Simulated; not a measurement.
**PtSe2 (model cell, started as rutile): relaxing the cell for a phonon run**

The structure is tetragonal, space group P4_2/mnm (No. 136). The conventional cell has a = 5.634 Å, b = 5.634 Å, c = 3.963 Å, α = 90.00°, β = 90.00°, γ = 90.00°. Nearest to Pt lie 6 Se at 2.47 to 2.49 Å. Se has 3 Pt at 2.47 to 2.49 Å nearest. Farther neighbours and most contacts between anions are not listed.

```
Pt Se
1.0
     5.63403    0.00000    0.00000
     0.00000    5.63403    0.00000
     0.00000    0.00000    3.96301
Pt Se
2 4
Direct
  0.00000 0.00000 0.00000
  0.50000 0.50000 0.50000
  0.30987 0.30987 0.00000
  0.69013 0.69013 0.00000
  0.80987 0.19013 0.50000
  0.19013 0.80987 0.50000
```

* method: DFT LDA, scalar-relativistic, plane waves, PAW
* program: unnamed code
* settings of one run: cutoff 420 eV, 6×6×12 k-mesh, Methfessel-Paxton occupations, smearing width 0.2 eV
* cost: 4 runs, 84 s in all on 8 threads of Arm Neoverse N1, shared host (the runs of this entry)
* notes: The structure was built from a prototype and need not be the compound’s stable phase. Spin-orbit coupling is left out, which can matter for the heavy elements here. The starting cell was built on a prototype and not taken from a measurement, so the phase need not exist.
* space group after relaxation (within 0.01 Å): P4_2/mnm
* lattice constant a: 5.634 Å
* lattice constant b: 5.634 Å
* lattice constant c: 3.963 Å
* volume per atom: 21.0 Å³

The largest force component left is 0.60 meV/Å and the pressure is 0.001 GPa, within the tolerances set. The cell now holds 20.97 Å³/atom. The relaxation keeps the symmetry of its start, so it says nothing on stability against lower symmetry.

[Logs are printed without paths, hosts, clocks, repeated set-up lines and the standing remarks that a program may print on its own settings, such as how far it seeks lower states.]

[Hosts, paths, dates, database ids (printed as entryN), source tags and the programs' standing remarks are cut or masked in the printed files.]
